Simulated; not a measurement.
**Photoemission of C(111) with Li**

Aim: core-level components, unfolded bands and work function of C(111) with Li.

Program: an electronic-structure code. Level of theory: DFT, PBE, plane-wave PAW, default files, scalar-relativistic. Results are calculated unless marked as measured.

### Step 1. Starting point

The cell holds 32 atoms: 4 Li, 24 C and 4 H. Its edges and angles: a = 5.044 Å, b = 5.044 Å, c = 21.734 Å, α = 90.0°, β = 90.0°, γ = 60.0°. It derives from C. How the cell was made: terminated face; group: Li; share of top atoms: 1; rest: H; oxygen in back bonds: 0; lower face: H. Regions: ad, 4 atoms (4 Li); L1, 4 atoms (4 C); L2, 4 atoms (4 C); L3, 4 atoms (4 C); mid, 4 atoms (4 C); rest, 12 atoms (8 C and 4 H). Vacuum lies along c.

### Step 2. Relaxing the atoms

The cut or typed positions aren't at rest, and spectra shift with geometry, so the relaxation comes first. 12 atoms are held to stand for the bulk. A dipole correction cancels the field between unlike faces.

input.yaml

```yaml
crystal:
  lattice:
    - [5.044499777, 0.0, 0.0]
    - [2.5222498885, 4.3686649563, 0.0]
    - [0.0, 0.0, 21.7336689229]
  atoms:
    - { symbol: Li, position: [0.0, 0.0, 0.677919084] }
    - { symbol: Li, position: [0.5, 0.0, 0.677919084] }
    - { symbol: Li, position: [0.0, 0.5, 0.677919084] }
    - { symbol: Li, position: [0.5, 0.5, 0.677919084] }
    - { symbol: C, position: [0.0, 0.0, 0.58635608] }
    - { symbol: C, position: [0.5, 0.0, 0.58635608] }
    - { symbol: C, position: [0.0, 0.5, 0.58635608] }
    - { symbol: C, position: [0.5, 0.5, 0.58635608] }
    - { symbol: C, position: [0.833333333, 0.333333333, 0.562666932] }
    - { symbol: C, position: [0.333333333, 0.333333333, 0.562666932] }
    - { symbol: C, position: [0.833333333, 0.833333333, 0.562666932] }
    - { symbol: C, position: [0.333333333, 0.833333333, 0.562666932] }
    - { symbol: C, position: [0.833333333, 0.333333333, 0.491599488] }
    - { symbol: C, position: [0.333333333, 0.333333333, 0.491599488] }
    - { symbol: C, position: [0.833333333, 0.833333333, 0.491599488] }
    - { symbol: C, position: [0.333333333, 0.833333333, 0.491599488] }
    - { symbol: C, position: [0.166666667, 0.166666667, 0.46791034] }
    - { symbol: C, position: [0.666666667, 0.166666667, 0.46791034] }
    - { symbol: C, position: [0.166666667, 0.666666667, 0.46791034] }
    - { symbol: C, position: [0.666666667, 0.666666667, 0.46791034] }
    - { symbol: C, position: [0.166666667, 0.166666667, 0.396842895] }
    - { symbol: C, position: [0.666666667, 0.166666667, 0.396842895] }
    - { symbol: C, position: [0.166666667, 0.666666667, 0.396842895] }
    - { symbol: C, position: [0.666666667, 0.666666667, 0.396842895] }
    - { symbol: C, position: [0.0, 0.0, 0.373153747] }
    - { symbol: C, position: [0.5, 0.0, 0.373153747] }
    - { symbol: C, position: [0.0, 0.5, 0.373153747] }
    - { symbol: C, position: [0.5, 0.5, 0.373153747] }
    - { symbol: H, position: [0.0, 0.0, 0.322080916] }
    - { symbol: H, position: [0.5, 0.0, 0.322080916] }
    - { symbol: H, position: [0.0, 0.5, 0.322080916] }
    - { symbol: H, position: [0.5, 0.5, 0.322080916] }
kpoints:
  mp_grid: { grid: [6, 6, 1] }
scf:
  occupations: { method: fermi_dirac, width: 0.02 }
  n_extra_bands: 23
hamiltonian:
  xc: pbe
  pseudopotentials: { kind: paw }
output:
  forces: true
  write_potential: true
  volumetric_format: []
efield:
  axis: 3
  dipole_correction: true
relax:
  f_tol: 0.03
  max_steps: 70
  constraints: [{ sites: [20, 21, 22, 23, 24, 25, 26, 27, 28, 29, 30, 31] }]
```

The run is started by

```sh
$ dft run input.yaml --threads 4 --pin off --max-ram 11264MiB --backend cpu --events-out ev --progress --plain --runs-dir out
```

Numbers of over 12 decimals in the logs are rounded to 6 here.

Log:

```text
scf.n_extra_bands = 23 over 56 filled bands (N_el = 112.0): the run solves 79 bands
Engine: dft, aarch64-unknown-linux-gnu
Pseudopotentials: kind: paw
Pseudopotential: Li, paw, valence charge 3, recommended cutoff 420 eV (normal), Li.paw
Pseudopotential: C, paw, valence charge 4, recommended cutoff 420 eV (normal), C.paw
Pseudopotential: H, paw, valence charge 1, recommended cutoff 420 eV (normal), H.paw
Functional definition: PBE
  parameter kappa = 0.804
  parameter beta = 0.066725
  exchange = pbe_x(kappa = kappa, mu = beta*pi^2/3)
  correlation = pbe_c(beta = beta)
Crystal: 32 atoms, lattice volume = 478.961 Å³
Basis set: ecut = 420 eV, 9439 PW (Γ), exchange–correlation on 72×72×300 points (8 copies of the dense FFT grid, shifted against one another)
Bands: 79, of which v1, the nominal top of the filled ones, is band 56 counted from 1 (55 counted from 0)
Symmetry: 24 space group operations
Space group: P3m1 (ITA 156), of the structure as read, at distance tolerance 7.8e-5 Å
k-points: 7 of 36 (time reversal used)
Non-local potential: Li, projectors of the file, l = 0: 3, l = 1: 2, l = 2: 1
Non-local potential: C, projectors of the file, l = 0: 2, l = 1: 2, l = 2: 1
Non-local potential: H, projectors of the file, l = 0: 2, l = 1: 1
PAW form: soft (Blöchl's): semilocal exchange-correlation on the pseudo side does not see the compensation charge
PAW one-centre angular grid: Li, 110 points (default); XC on 64 Gauss nodes
PAW one-centre angular grid: C, 110 points (default); XC on 64 Gauss nodes
PAW one-centre angular grid: H, 110 points (default); XC on 64 Gauss nodes
Initial density: superposition of atomic densities (neutral atoms: chi_scale 0, normalization atom), corrected by the library's trained network
Initial wavefunctions: pseudopotential atomic-orbital guess
Functional: x = pbe(κ = 0.804, μ = 0.219515), c = pbe(β = 0.066725)
SCF iter   1: F=—  HF=-6895.144570 eV  |F-HF|=—  |Δ(HF+E_count)|=         —  Δρ=8.31e-3  dr2=5.60e0  ethr=1.77e-3  p=-0.092 e·Å  D=-3.49e-2 V/Å  ΔV_dip=0.76 eV  dr2_dipole=1.57e0  V_vac-E_F(+/−)=4.07/3.30 eV  ⟨swp⟩=15.6  Hψ=4172  notcnv=0  defer=52
efield: sawtooth ramp at fractional position 0.9500 (placed from the atoms, in the widest stretch of the axis that holds none; the zero of the levels goes with the place), width 0.1000; the density the first Hamiltonian is built on has a dipole p = -0.092 e·Å; the dipole correction subtracts the counter field D = -3.49e-2 V/Å, which shifts the + side's vacuum level by +0.76 eV against the − side's; the planar-averaged density in the ramp window peaks in size at 3.0e-4 e/Å³
preconditioner: auto → LDOS  [insulator: Δε(μ)=0.053 eV  Ē_g=13.660 eV  σ=0.020 eV  W_gap=0.56  n_scr=80 (ndim 8)  ℏωp=17.3 eV  f_vac=0.505  D(μ)=1.28/eV (n_scr^D=4)  ε∞_Penn≈2.6  β→1.0]
SCF iter   2: F=—  HF=-6895.538240 eV  |F-HF|=—  |Δ(HF+E_count)|=   3.94e-1  Δρ=1.66e-2  dr2=1.46e1  ethr=1.77e-3  p=-0.001 e·Å  D=-2.34e-4 V/Å  ΔV_dip=0.01 eV  dr2_dipole=3.59e0  V_vac-E_F(+/−)=2.85/2.84 eV  ⟨swp⟩=3.6  Hψ=758  notcnv=0  defer=118  recentre
SCF iter   3: F=—  HF=-6894.781220 eV  |F-HF|=—  |Δ(HF+E_count)|=   7.57e-1  Δρ=1.88e-3  dr2=2.68e-1  ethr=1.77e-3  p=-0.078 e·Å  D=-2.96e-2 V/Å  ΔV_dip=0.64 eV  dr2_dipole=8.28e-2  V_vac-E_F(+/−)=3.70/3.05 eV  ⟨swp⟩=3.0  Hψ=738  notcnv=0  defer=101
SCF iter   4: F=—  HF=-6894.766760 eV  |F-HF|=—  |Δ(HF+E_count)|=   1.45e-2  Δρ=6.50e-4  dr2=6.48e-3  ethr=2.39e-4  p=-0.087 e·Å  D=-3.29e-2 V/Å  ΔV_dip=0.72 eV  dr2_dipole=3.46e-4  V_vac-E_F(+/−)=3.67/2.96 eV  ⟨swp⟩=3.0  Hψ=712  notcnv=0  defer=118
SCF iter   5: F=—  HF=-6894.766251 eV  |F-HF|=—  |Δ(HF+E_count)|=   5.09e-4  Δρ=3.82e-4  dr2=1.81e-3  ethr=5.79e-6  p=-0.092 e·Å  D=-3.47e-2 V/Å  ΔV_dip=0.75 eV  dr2_dipole=4.23e-4  V_vac-E_F(+/−)=3.72/2.97 eV  ⟨swp⟩=2.3  Hψ=803  notcnv=0  defer=118
SCF iter   6: F=—  HF=-6894.766060 eV  |F-HF|=—  |Δ(HF+E_count)|=   1.91e-4  Δρ=1.22e-4  dr2=2.60e-4  ethr=1.61e-6  p=-0.093 e·Å  D=-3.50e-2 V/Å  ΔV_dip=0.76 eV  dr2_dipole=1.18e-4  V_vac-E_F(+/−)=3.74/2.98 eV  ⟨swp⟩=2.3  Hψ=792  notcnv=0  defer=118
SCF iter   7: F=-6894.766052 eV  HF=-6894.766061 eV  |F-HF|=9.67e-6  |Δ(HF+E_count)|=   1.07e-6  Δρ=3.53e-5  dr2=1.48e-5  ethr=2.01e-8  p=-0.091 e·Å  D=-3.45e-2 V/Å  ΔV_dip=0.75 eV  dr2_dipole=2.75e-6  V_vac-E_F(+/−)=3.74/2.99 eV  ⟨swp⟩=10.7  Hψ=4910  notcnv=0
WARN: efield: at this solve's end the planar-averaged density reaches 1.97e-5 e/Å³ inside the ramp window [0.9040, 0.0960] (bound 1e-5 e/Å³); the window's nearer edge stands 4.91 Å from this solve's nearest atom along the axis. Its work functions, free energy, forces, stress, dipole, levels and responses can be off, and this figure does not tell by how much. A short vacuum, a low `basis.ecutwfc` or `basis.ecutrho_ratio` and negative occupations (`scf.occupations.method`) can put density there. See the manual's quickstart, § The vacuum guard
SCF 1 converged in 7 iterations: F = -6894.766052 eV  dr2 = 1.48e-5
  greatest PAW one-centre occupation: 1.000 electrons in one spin orbital (limit 2), on the Li atom at site 3 (counted from 0), in its partial waves of l = 0
relax step   1: F+E_penalty+E_count = -6894.76605171 eV  Δ(F+E_penalty+E_count) = +0.000e0 eV  max|allowed force component| = 2.666e0 eV/Å  Δτ_max = 0.0000 Å  (7 SCF iters, dr2 threshold 2.25e-5 eV, accepted)
Initial density: handed on by an earlier stage of this run
Initial wavefunctions: those handed on with the density
iter 1 solved again at ethr=3.87e-4 eV; its pass at ethr=3.10e-3 eV (dr2=4.33e-1 eV) is discarded
SCF iter   1: F=—  HF=-6895.347260 eV  |F-HF|=—  |Δ(HF+E_count)|=         —  Δρ=5.16e-3  dr2=4.19e-1  ethr=3.87e-4  p=-0.091 e·Å  D=-3.45e-2 V/Å  ΔV_dip=0.75 eV  dr2_dipole=9.68e-2  V_vac-E_F(+/−)=3.65/2.90 eV  ⟨swp⟩=1.0  Hψ=1765  notcnv=0  defer=113
efield: sawtooth ramp at fractional position 0.9500 (handed on by an earlier solve), width 0.1000; the density the first Hamiltonian is built on has a dipole p = -0.091 e·Å; the dipole correction subtracts the counter field D = -3.45e-2 V/Å, which shifts the + side's vacuum level by +0.75 eV against the − side's; the planar-averaged density in the ramp window peaks in size at 1.9e-5 e/Å³
preconditioner: auto → Resta (q_TF=auto, 2.141 Å⁻¹)  ε∞=2.7  [insulator: Δε(μ)=0.227 eV  Ē_g=13.371 eV  σ=0.020 eV  W_gap=0.98  n_scr=80 (ndim 8)  ℏωp=17.3 eV  f_vac=0.508  D(μ)=0.09/eV (n_scr^D=0)  ε∞_Penn≈2.7  vacuum switching on, ρ_ref=1.3e-2 e/Å³]
[...]
SCF iter   7: F=-6895.544467 eV  HF=-6895.544467 eV  |F-HF|=2.46e-9  |Δ(HF+E_count)|=   2.22e-8  Δρ=1.39e-6  dr2=6.75e-9  ethr=8.93e-11  p=-0.164 e·Å  D=-6.21e-2 V/Å  ΔV_dip=1.35 eV  dr2_dipole=5.71e-11  V_vac-E_F(+/−)=3.91/2.56 eV  ⟨swp⟩=9.0  Hψ=3588  notcnv=0
WARN: efield: at this solve's end the planar-averaged density reaches 1.95e-5 e/Å³ inside the ramp window [0.9040, 0.0960] (bound 1e-5 e/Å³); by the running means of the window's planes the mean density over a ramp is at most 1.79e-5 e/Å³, which is held to the bound (the quickstart, § The vacuum guard, A window that rings); the window's nearer edge stands 4.84 Å from this solve's nearest atom along the axis. Its work [...]
SCF 6 converged in 7 iterations: F = -6895.544467 eV  dr2 = 6.75e-9
relax step   6: F+E_penalty+E_count = -6895.54446657 eV  Δ(F+E_penalty+E_count) = -4.022e-4 eV  max|allowed force component| = 1.171e-2 eV/Å  Δτ_max = 0.0036 Å  (7 SCF iters, accepted)
NSCF: frozen V_eff on 7 k-points
the band table was solved once a step of the walk had ended and its energy, with any forces and stress, was formed, with the checks that follow a solve (3880 applications of the Hamiltonian). They found nothing against the state; the energy, forces and stress were not computed again (output.eigenvalues in the input reference)
WARN: The output density's exchange-correlation potential varies sharply where the density is thin. Do not read a vacuum level from v_tot or v_xc, or from such a field of the output density. On a cell that repeats whose density bears no net charge and no dipole along the vacuum's axis use v_es (v_loc + v_h of the components); under efield.dipole_correction with no amplitude use v_es + v_field, which holds any externa [...]
SCF converged after 7 iterations
Free energy (F): -6895.544467 eV
Harris-Foulkes:  -6895.544467 eV  (|F-HF|=2.46e-9)
Internal energy: -6895.544461 eV  (E = F + TS)
E sigma→0 (E₀):  -6895.544464 eV
Entropy (-TS):   -0.000005 eV (-0.000 meV/atom)
Fermi energy:    2.356630 eV
Dipole field:    D = -0.062079 V/Å  (p = -0.164318 e·Å, saw-weighted, corrected)
Work function:   Φ+ = 3.9077 eV   Φ− = 2.5586 eV
Levels:          The Fermi level and band energies are counted from a zero that moves with the ramp; work functions are not
Vacuum region:   at the solve's end the planar-averaged density reaches 1.95e-5 e/Å³ inside the ramp window [0.9040, 0.0960] (bound 1e-5 e/Å³); by the running means of the window's planes the mean density over a ramp is at most 1.79e-5 e/Å³, which is held to the bound (the quickstart, § The vacuum guard, A window that rings)
--- Per-component energies (eV) ---
  E_band       = -993.386673
  E_kinetic    = 2344.878792
  E_local      = -80430.278780  (includes V_loc(G=0)·N_el)
  E_nonlocal   = 516.384083
  E_hartree    = 39166.361672
  E_xc         = -1242.304963
  E_vxc        = -1545.261346  (∫ρ·V_xc dr)
  E_paw        = -2466.658484  (= ΣΔE_a)
  E_vpaw       = -211.215656  (= ΣTr[D̂ρ^β])
  E_aug_tail   = -0.005117  (compensation charges beyond the density's cutoff)
  E_efield     = 0.005100  (sawtooth field / dipole correction)
  E_vefield    = -0.616694  (∫n·V_field dr)
  E_ewald      = 35216.073234
  E_smearing   = -0.000005  (= −TS)
  E_closure    = 0.000000  (closes the sum)
  Σ components = -6895.544467   (vs F -6895.544467, Δ=0.00e0)
--- Forces (eV/Å), atoms counted from 1 ---
  atom   1  Li    -0.00000000     0.00000000     0.00117222
  atom   2  Li    -0.00000000     0.00000000     0.00117222
  atom   3  Li     0.00000000     0.00000000     0.00117222
  atom   4  Li    -0.00000000     0.00000000     0.00117222
  atom   5  C      0.00000000     0.00000000    -0.00361164
  atom   6  C      0.00000000     0.00000000    -0.00361164
  atom   7  C     -0.00000000     0.00000000    -0.00361164
  atom   8  C     -0.00000000     0.00000000    -0.00361164
  atom   9  C     -0.00000000    -0.00000000    -0.00159095
  atom  10  C     -0.00000000    -0.00000000    -0.00159095
  atom  11  C      0.00000000    -0.00000000    -0.00159095
  atom  12  C     -0.00000000    -0.00000000    -0.00159095
  atom  13  C      0.00000000     0.00000000     0.00855711
  atom  14  C     -0.00000000     0.00000000     0.00855711
  atom  15  C      0.00000000     0.00000000     0.00855711
  atom  16  C      0.00000000     0.00000000     0.00855711
  atom  17  C      0.00000000    -0.00000000     0.01171110
  atom  18  C      0.00000000    -0.00000000     0.01171110
  atom  19  C     -0.00000000    -0.00000000     0.01171110
  atom  20  C      0.00000000    -0.00000000     0.01171110
  atom  21  C     -0.00000000     0.00000000    -1.00650749
  atom  22  C     -0.00000000     0.00000000    -1.00650749
  atom  23  C     -0.00000000     0.00000000    -1.00650749
  atom  24  C     -0.00000000     0.00000000    -1.00650749
  atom  25  C      0.00000000    -0.00000000     0.83841239
  atom  26  C      0.00000000    -0.00000000     0.83841239
  atom  27  C      0.00000000    -0.00000000     0.83841239
  atom  28  C      0.00000000    -0.00000000     0.83841239
  atom  29  H      0.00000000     0.00000000     0.15193345
  atom  30  H      0.00000000     0.00000000     0.15193345
  atom  31  H      0.00000000     0.00000000     0.15193345
  atom  32  H      0.00000000     0.00000000     0.15193345
  max |Σ_I F_I| component: 3.05e-4 eV/Å
--- Band table (eV; the first three rows and the last of 7) ---
  k-point 0: bands = [... 52 lower, 1.5113, 2.0713, 2.0713, 2.0713, 2.5262, 3.9756, 3.9756, 3.9756, ... 19 higher]
  k-point 1: bands = [... 52 lower, 1.2488, 2.0377, 2.0924, 2.0924, 2.6312, 3.8048, 4.0658, 4.0658, ... 19 higher]
  k-point 2: bands = [... 52 lower, 1.1674, 1.8943, 2.1174, 2.1174, 2.7870, 3.3603, 4.2485, 4.2485, ... 19 higher]
  k-point 6: bands = [... 52 lower, 1.8658, 1.8658, 1.8658, 2.0741, 3.2016, 3.2016, 3.2016, 6.1141, ... 19 higher]
--- Relaxed structure (6 steps of the walk, 6 accepted, 0 SCFs on fresh bases) ---
  F+E_penalty+E_count = -6895.54446657 eV   max|allowed force component| = 1.171e-2 eV/Å
  atoms:
    - { symbol: Li, position: [2.157198212540269e-18, 0, 0.681301] }
    - { symbol: Li, position: [0.5, 0, 0.681301] }
    - { symbol: Li, position: [0.0, 0.5, 0.681301] }
    - { symbol: Li, position: [0.500000, 0.5, 0.681301] }
    - { symbol: C, position: [-1.5747255969833336e-18, 0, 0.583887] }
    - { symbol: C, position: [0.5, 0, 0.583887] }
    - { symbol: C, position: [0.0, 0.5, 0.583887] }
    - { symbol: C, position: [0.500000, 0.5, 0.583887] }
    - { symbol: C, position: [0.833333, 0.333333, 0.566170] }
    - { symbol: C, position: [0.333333, 0.333333, 0.566170] }
    - { symbol: C, position: [0.833333, 0.833333, 0.566170] }
    - { symbol: C, position: [0.333333, 0.833333, 0.566170] }
    - { symbol: C, position: [0.833333, 0.333333, 0.490958] }
    - { symbol: C, position: [0.333333, 0.333333, 0.490958] }
    - { symbol: C, position: [0.833333, 0.833333, 0.490958] }
    - { symbol: C, position: [0.333333, 0.833333, 0.490958] }
    - { symbol: C, position: [0.166667, 0.166667, 0.468452] }
    - { symbol: C, position: [0.666667, 0.166667, 0.468452] }
    - { symbol: C, position: [0.166667, 0.666667, 0.468452] }
    - { symbol: C, position: [0.666667, 0.666667, 0.468452] }
    - { symbol: C, position: [0.166667, 0.166667, 0.396842895] }
    - { symbol: C, position: [0.666667, 0.166667, 0.396842895] }
    - { symbol: C, position: [0.166667, 0.666667, 0.396842895] }
    - { symbol: C, position: [0.666667, 0.666667, 0.396842895] }
    - { symbol: C, position: [0.0, 0.0, 0.373154] }
    - { symbol: C, position: [0.5, 0.0, 0.373154] }
    - { symbol: C, position: [0.0, 0.5, 0.373154] }
    - { symbol: C, position: [0.500000, 0.5, 0.373154] }
    - { symbol: H, position: [0.0, 0.0, 0.322080916] }
    - { symbol: H, position: [0.5, 0.0, 0.322080916] }
    - { symbol: H, position: [0.0, 0.5, 0.322080916] }
    - { symbol: H, position: [0.500000, 0.5, 0.322080916] }
```

Wall time 39 s (4 threads of Arm Neoverse V1, shared host); peak memory 1.1 GiB.

The steps of the relaxation:

```
step  energy less that of the first step (eV)  largest force component (eV/Å)
   1                                   0.0000                          2.6665
   2                                  -0.5276                          1.6497
   3                                  -0.6847                          0.6162
   4                                  -0.7700                          0.2921
   5                                  -0.7780                          0.0476
   6                                  -0.7784                          0.0117
```

The run keeps the 24 symmetry operations that it works with, so distortions that break them were not tested.

The atoms that moved most (Å):

```
atom     dx     dy     dz  length
 C12  0.000  0.000  0.076   0.076
 C11  0.000  0.000  0.076   0.076
 C10  0.000  0.000  0.076   0.076
  C9  0.000  0.000  0.076   0.076
 Li1  0.000  0.000  0.074   0.074
 Li2  0.000  0.000  0.074   0.074
 Li3  0.000  0.000  0.074   0.074
 Li4  0.000  0.000  0.074   0.074
```

The relaxed structure:

```cif
data_structure
_symmetry_space_group_name_H-M 'P 1'
_symmetry_Int_Tables_number 1
_cell_length_a 5.0445
_cell_length_b 5.0445
_cell_length_c 21.7337
_cell_angle_alpha 90.000
_cell_angle_beta 90.000
_cell_angle_gamma 60.000
_cell_volume 478.96
loop_
_atom_site_label
_atom_site_type_symbol
_atom_site_fract_x
_atom_site_fract_y
_atom_site_fract_z
_atom_site_occupancy
Li1 Li 0.00000 0.00000 0.68130 1
Li2 Li 0.50000 0.00000 0.68130 1
Li3 Li 0.00000 0.50000 0.68130 1
Li4 Li 0.50000 0.50000 0.68130 1
C5 C 0.00000 0.00000 0.58389 1
C6 C 0.50000 0.00000 0.58389 1
C7 C 0.00000 0.50000 0.58389 1
C8 C 0.50000 0.50000 0.58389 1
C9 C 0.83333 0.33333 0.56617 1
C10 C 0.33333 0.33333 0.56617 1
C11 C 0.83333 0.83333 0.56617 1
C12 C 0.33333 0.83333 0.56617 1
C13 C 0.83333 0.33333 0.49096 1
C14 C 0.33333 0.33333 0.49096 1
C15 C 0.83333 0.83333 0.49096 1
C16 C 0.33333 0.83333 0.49096 1
C17 C 0.16667 0.16667 0.46845 1
C18 C 0.66667 0.16667 0.46845 1
C19 C 0.16667 0.66667 0.46845 1
C20 C 0.66667 0.66667 0.46845 1
C21 C 0.16667 0.16667 0.39684 1
C22 C 0.66667 0.16667 0.39684 1
C23 C 0.16667 0.66667 0.39684 1
C24 C 0.66667 0.66667 0.39684 1
C25 C 0.00000 0.00000 0.37315 1
C26 C 0.50000 0.00000 0.37315 1
C27 C 0.00000 0.50000 0.37315 1
C28 C 0.50000 0.50000 0.37315 1
H29 H 0.00000 0.00000 0.32208 1
H30 H 0.50000 0.00000 0.32208 1
H31 H 0.00000 0.50000 0.32208 1
H32 H 0.50000 0.50000 0.32208 1
```

This step gave:

```
free energy                                                         : -6895.5445 eV
Fermi energy                                                        : 2.357 eV
symmetry operations                                                 : 24
gap on the k-mesh                                                   : 0.4033 eV
ionisation potential, upper face                                    : 4.141 eV
upper vacuum level less the lowest empty level (Kohn–Sham affinity) : 3.738 eV
ionisation potential, lower face                                    : 2.792 eV
```

The relaxation ends 24 meV an atom lower, with a largest force component of 0.012 eV/Å on the free atoms.

(Continued in part 2 of 4.)

[Logs are printed without paths, hosts, clocks, repeated set-up lines and the standing remarks that a program may print on its own settings, such as how far it seeks lower states.]

[Hosts, paths, dates, database ids (printed as entryN), source tags and the programs' standing remarks are cut or masked in the printed files.]

[Maps of the electrostatic potential energy from the program leave out the sawtooth potential of an applied field or a dipole correction, so their vacuum need not be flat; work functions include it.]
